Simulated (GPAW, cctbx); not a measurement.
## GaN under hydrostatic strain (PBE): the 111 structure factor

Question: how do the X-ray and electron structure factors of 111 follow the lattice constant, and does the bonding part keep its size?

GaN (F-43m, 8 atoms in the cube) is run at 7 fixed lattice constants; settings at the smallest: PBE, 600 eV, 9×9×9 k-points, Fermi–Dirac width 0.02 eV. All densities: GPAW, PBE, all-electron density rebuilt from PAW, static atoms, no spin–orbit coupling; “free” means superposed spherical PBE atoms. F and V are absolute values.

| a (Å) | d (Å) | F free (e) | F crystal (e) | ΔF (e) | V free (V) | V crystal (V) | Δρ at the bond midpoint (e/Å³) |
| --- | --- | --- | --- | --- | --- | --- | --- |
| 4.3680 | 2.5219 | 101.53 | 101.84 | +0.32 | 9.101 | 8.900 | +0.10 |
| 4.4362 | 2.5612 | 102.01 | 102.28 | +0.28 | 8.792 | 8.610 | +0.10 |
| 4.4954 | 2.5954 | 102.41 | 102.65 | +0.24 | 8.535 | 8.369 | +0.10 |
| 4.5500 | 2.6269 | 102.78 | 102.99 | +0.21 | 8.307 | 8.154 | +0.10 |
| 4.6091 | 2.6611 | 103.16 | 103.34 | +0.18 | 8.069 | 7.930 | +0.10 |
| 4.7320 | 2.7320 | 103.94 | 104.06 | +0.12 | 7.602 | 7.490 | +0.10 |

**Problem.** Fit |V(111)| of the crystal against a and predict it at a = 4.6683 Å.

Take x = a − 4.6. Least squares by hand for |V| = A + B·x, n = 6: Σx = -0.40930, Σy = 49.4530, Σx² = 0.111602, Σxy = -3.6974. B = (nΣxy − ΣxΣy)/(nΣx² − (Σx)²) = -3.8701, A = (Σy − BΣx)/n = 7.9782. Residuals: +0.024, -0.002, -0.014, -0.018, -0.013, +0.023 V.

At x = 0.0683 the line gives 7.714 V.

A parabola through the same points has an x² coefficient of +1.2348 (r.m.s. residual 0.000, against 0.017 for the line) and gives 7.713 V.

The withheld run gives 7.714 V: the line misses by 0.000 and the parabola by -0.001 V, on a range of 1.410 V across the series. The line's close hit is chance: its residuals are curved and cross zero near this point. Its full row: a (Å) 4.6683, d (Å) 2.6952, F free (e) 103.54, F crystal (e) 103.69, ΔF (e) +0.15, V free (V) 7.840, V crystal (V) 7.714, Δρ at the bond midpoint (e/Å³) +0.10.

|V| falls by 0.176 V, or 2.2 %, for each per cent of expansion. The bonding part ΔF goes from +0.32 e at the smallest cell to +0.12 e at the largest, so it shrinks as the cell expands. In V it is worth -2.2 to -1.5 %.

Measured cost of this study's runs, whether or not they are used above (GaN), all on 1 thread of Intel Xeon at 2.80GHz (Skylake/Cascade Lake), shared host:

| program | run | level | atoms | k-mesh | cutoff | runs | wall time |
| --- | --- | --- | --- | --- | --- | --- | --- |
| GPAW | SCF and density | PBE | 2 | 9×9×9 | 600 eV | 4 | 20 to 28 s each |
| cctbx | structure factors | – | – | – | – | 7 | 0.73 to 2 s each |
| GPAW | SCF and density | PBE | 2 | 8×8×8 | 600 eV | 3 | 18 to 22 s each |

Each time is that of one step. Some steps read the files of earlier runs, which need not all be listed here.
